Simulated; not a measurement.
# How many bands does the GW gap of ZrS2 (2H monolayer) need?, part 2 of 2

How do accuracy and time trade against each other in G0W0 on ZrS2 (2H monolayer)?

G0W0 on PBEsol, plane waves, PAW; PAW set soft_1. Known limits of the many-body steps: not at the basis limit; coarse mesh for a sheet; no spin-orbit coupling.

So far. Step 4 (615 empty bands, screening to 90 eV): Against the run with 6×6×1 mesh, 286 empty bands, screening to 54 eV, PAW set soft_1 files, the gap moves by +0.08 eV.

## Step 5: Changing the k mesh: 3×3×1 mesh, 286 empty bands, screening to 54 eV, PAW set soft_1 files

Only the mesh changes. It samples the long-range screening, which converges on its own terms. Bands and cutoff differ from the step before, so it is read against an earlier run that matches them.

input.yaml reads:

```yaml
crystal:
  lattice:
    - [3.5252198876, 0.0, 0.0]
    - [-1.7626099438, 3.0529299766, 0.0]
    - [0.0, 0.0, 29.5]
  atoms:
    - { symbol: Zr, position: [0.3333333333, 0.6666666667, 0.5] }
    - { symbol: S, position: [0.6666666667, 0.3333333333, 0.5531178447] }
    - { symbol: S, position: [0.6666666667, 0.3333333333, 0.4468821553] }
  periodic: [true, true, false]
kpoints:
  mp_grid: { grid: [3, 3, 1] }
hamiltonian:
  xc: pbesol
  pseudopotentials: { kind: paw, paw: { folder: soft_1 }, xc_functional: pbe }
scf:
  occupations: { method: fixed }
gw:
  n_empty_bands: 286
  ecut_chi: 54.0
  qp_bands: [v2, c2]
  qp_kpoints: band_edges
  screening: { model: contour_deformation }
```

On the command line:

```console
> dft run input.yaml --threads 4 --pin off --max-ram 17510MiB --backend cpu --events-out ev --progress --plain --runs-dir out
```

Numbers of over 12 decimals in the logs are rounded to 6 here.

What it wrote:

```text
[...]
Crystal: 3 atoms, lattice volume = 317.486 Å³
Basis set: ecut = 420 eV, 6153 PW (Γ)
Bands: 16, of which v1, the nominal top of the filled ones, is band 12 counted from 1 (11 counted from 0)
Symmetry: 12 space group operations
[...]
k-points: 3 of 9 (time reversal used)
[...]
1    13     -5.8856    -9.2308    -4.2327   -14.2218  0.7153    -5.0911    -5.1274  root
     1    14     -2.8827   -11.0436    -5.2609   -17.3281  0.7317    -1.7184    -1.8590  root ?
     2    11     -8.3103   -17.6967     2.7655   -14.5535  0.6692    -8.7052    -8.6880  root
     2    12     -7.4331   -18.1918     2.4878   -15.4302  0.6855    -7.7109    -7.7068  root
     2    13     -5.2174   -10.0514    -4.4853   -15.3957  0.7084    -4.3060    -4.3585  root
     2    14     -3.6741    -9.8341    -5.5399   -16.3695  0.7149    -2.6236    -2.6786  root
[key lines of the parts left out:]
SCF converged after 11 iterations
Free energy (F): -5902.538144 eV
Fermi energy:    -7.128430 eV
```

The job ended after 28 s (4 threads of Arm Neoverse V1, shared host; peak memory 1.8 GiB).

This step gave:

| Property | Result |
| --- | --- |
| bands summed | 298 |
| plane waves in the screening matrix | 275 |
| G0W0 gap on the mesh | 2.301 eV |
| k of the valence top | 0, 0.3333, 0 |
| k of the conduction bottom | 0, 0.3333, 0 |
| starting gap on the mesh | 1.243 eV |
| least direct G0W0 gap on the computed points | 2.301 eV |

Against the run with 6×6×1 mesh, 286 empty bands, screening to 54 eV, PAW set soft_1 files, the gap moves by +0.09 eV, while the start moved by +0.26 eV. A band edge is found at another k point on this mesh.

## Step 6: Changing the k mesh: 9×9×1 mesh, 286 empty bands, screening to 54 eV, PAW set soft_1 files

Changes to input.yaml since step 5:

```diff
@@ -11,3 +11,3 @@
 kpoints:
-  mp_grid: { grid: [3, 3, 1] }
+  mp_grid: { grid: [9, 9, 1] }
 hamiltonian:
```

What it wrote:

```text
[...]
Crystal: 3 atoms, lattice volume = 317.486 Å³
Basis set: ecut = 420 eV, 6153 PW (Γ)
Bands: 16, of which v1, the nominal top of the filled ones, is band 12 counted from 1 (11 counted from 0)
Symmetry: 12 space group operations
[...]
k-points: 12 of 81 (time reversal used)
[...]
10    14     -3.2264   -10.3685    -5.5341   -16.9952  0.7225    -2.0311    -2.1339  root ?
    11    11     -8.3237   -17.7587     2.7466   -14.5649  0.6718    -8.7877    -8.7709  root
    11    12     -7.4533   -18.2744     2.4530   -15.4356  0.6908    -7.8474    -7.8392  root
    11    13     -5.2574   -10.0746    -4.4364   -15.4341  0.7157    -4.2644    -4.3343  root
    11    14     -3.7127    -9.9129    -5.3820   -16.3914  0.8045    -2.5196    -2.6163  root
[key lines of the parts left out:]
SCF converged after 10 iterations
Free energy (F): -5902.588976 eV
Fermi energy:    -6.848132 eV
```

It took 5.6 min on 4 threads; peak memory 2.3 GiB.

This step gave:

* bands summed: 298
* plane waves in the screening matrix: 275
* G0W0 gap on the mesh: 2.181 eV
* k of the valence top: 0.1111, 0.1111, 0
* k of the conduction bottom: 0, 0.4444, 0
* starting gap on the mesh: 0.9326 eV
* least direct G0W0 gap on the computed points: 2.535 eV

Against the run with 3×3×1 mesh, 286 empty bands, screening to 54 eV, PAW set soft_1 files, the gap moves by −0.12 eV, while the start moved by −0.31 eV. A band edge is found at another k point on this mesh.

## Step 7: Convergence and cost

Times are wall times on 4 threads of Arm Neoverse V1, shared host, good to a factor of about two.

```
 mesh           files            frequency  bands summed  cutoff (eV)  start (eV)  G0W0 (eV)     time  host memory (GiB)
6×6×1  PAW set soft_1  contour deformation           113           27       0.982      2.222     21 s               0.96
6×6×1  PAW set soft_1  contour deformation           298           54       0.982      2.208  1.7 min                2.4
6×6×1  PAW set soft_1  contour deformation           627           90       0.982      2.285  8.5 min                6.8
3×3×1  PAW set soft_1  contour deformation           298           54       1.243      2.301     28 s                1.8
9×9×1  PAW set soft_1  contour deformation           298           54       0.933      2.181  5.6 min                2.3
```

How the two edges are built up, in eV (the quasiparticle level is the starting level plus Σx plus Σc less Vxc):

```
      run               edge  start      Σx     Σc     Vxc     Z     QP
113 bands        valence top  -6.90  -17.91   2.52  -15.23  0.72  -7.06
113 bands  conduction bottom  -5.87   -9.50  -3.35  -13.88  0.74  -4.84
298 bands        valence top  -6.90  -17.91   2.26  -15.23  0.71  -7.32
298 bands  conduction bottom  -5.87   -9.50  -3.62  -13.88  0.73  -5.11
627 bands        valence top  -6.90  -17.91   2.04  -15.23  0.70  -7.54
627 bands  conduction bottom  -5.88   -9.50  -3.76  -13.88  0.73  -5.25
```

 Where G0W0 reorders the edges (113 bands, 298 bands and 627 bands), the two states listed lie further apart at the start than the starting gap.

## Step 8: What came out

| Property | Result |
| --- | --- |
| 113 bands, 27 eV | 2.222 eV |
| 298 bands, 54 eV | 2.208 eV |
| 627 bands, 90 eV | 2.285 eV |
| mesh and start | 6×6×1, PBEsol |

What this shows: From 113 to 627 bands the gap moves by +0.06 eV while the time grows 24-fold. Σc changes by −0.48 eV at the valence top and −0.41 eV at the conduction bottom, so the levels themselves move more than the gap between them. The gap turns back along the series, so no limit is drawn from it. On the 3×3×1 mesh in place of 6×6×1 the gap differs by +0.09 eV, of which +0.26 eV is already in the start. On the 9×9×1 mesh in place of 6×6×1 the gap differs by −0.03 eV, of which −0.05 eV is already in the start. The 6×6×1 mesh misses a band edge: over a band path and its finer mesh (run apart) the PBEsol gap is 0.90 eV, so the G0W0 gap over the zone may lie about 0.08 eV below its value on the mesh. The mesh in the plane is coarse for a sheet; gap and any exciton binding can still move on denser ones. The many-body steps are scalar-relativistic: spin-orbit coupling is not in them.

[Paths, hosts, dates, memory and timing lines, banners, echoed tables and standing remarks are left out of the program output.]

[Logs are printed without paths, hosts, clocks, repeated set-up lines and the standing remarks that a program may print on its own settings, such as how far it seeks lower states.]

[Runs of the session that timed out or met a known fault of the program may be left out.]

[Cells called generated may have been cut or substituted from an entry of the Crystallography Open Database or the Materials Project.]

[Hosts, paths, dates, database ids (printed as entryN), source tags and the programs' standing remarks are cut or masked in the printed files.]
